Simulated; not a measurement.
Consider Sb (honeycomb multilayer).

The cell holds 6 atoms: 6 Sb. Cell: a = 4.079 Å, b = 4.079 Å, c = 49.100 Å, α = 90.0°, β = 90.0°, γ = 120.0°. Regions: layer 1 (Sb-hc), 2 atoms (2 Sb); layer 2 (Sb-hc), 2 atoms (2 Sb); layer 3 (Sb-hc), 2 atoms (2 Sb). Vacuum lies along c.

```xyz
6
Lattice="4.0789 0.0000 0.0000 -2.0394 3.5324 0.0000 0.0000 0.0000 49.1000" Properties=species:S:1:pos:R:3
Sb    0.0000    2.3549   19.7188
Sb    2.0394    1.1775   18.0739
Sb    2.0394    1.1775   25.3729
Sb    0.0000    2.3549   23.7271
Sb    0.0000    2.3549   31.0261
Sb    2.0394    1.1775   29.3812
```

The structure was relaxed with PBE-D3(BJ). The runs that relaxed it are not among those shown. Spin-orbit coupling is left out unless a run names it.

Gaps computed with an electronic-structure code without a self-energy: PBE 0.66 eV and PBE+SOC 0.52 eV.

**Question.** Estimate the G0W0@PBE gap with 3×3×1 mesh, 841 empty bands, screening to 65 eV, PAW set soft_1 files.

About 0.51 eV: on its mesh the run moves the gap from 0.75 eV by −0.15 eV, and the mesh misses the edges by 0.09 eV. Spin-orbit coupling is not in that value; its −0.14 eV at the PBE level would bring it to about 0.38 eV. Bands and cutoff are finite, so the gap is not at the basis limit. The miss can reach some tenths of an eV and take either sign; the mesh is an error of its own. The mesh in the plane is coarse for a sheet; gap and any exciton binding can still move on denser ones. The many-body steps are scalar-relativistic: spin-orbit coupling is not in them.

Wall times of the underlying runs (Sb, 6 atoms, cutoff 420 eV), all on 4 threads of Arm Neoverse V1, shared host:

| run | level | k-mesh | empty bands | screening cutoff | frequencies | wall time |
| --- | --- | --- | --- | --- | --- | --- |
| SCF and bands | PBE | 6×6×1 | – | – | – | 11 s |
| G0W0 | PBE | 3×3×1 | 841 | 65 eV | contour deformation | 3.9 min |
| SCF and bands | PBE, spin-orbit | 6×6×1 | – | – | – | 72 s |

[Paths, hosts, dates, memory and timing lines, banners, echoed tables and standing remarks are left out of the program output.]

[Logs are printed without paths, hosts, clocks, repeated set-up lines and the standing remarks that a program may print on its own settings, such as how far it seeks lower states.]

[Runs of the session that timed out or met a known fault of the program may be left out.]

[Cells called generated may have been cut or substituted from an entry of the Crystallography Open Database or the Materials Project.]

[Hosts, paths, dates, database ids (printed as entryN), source tags and the programs' standing remarks are cut or masked in the printed files.]
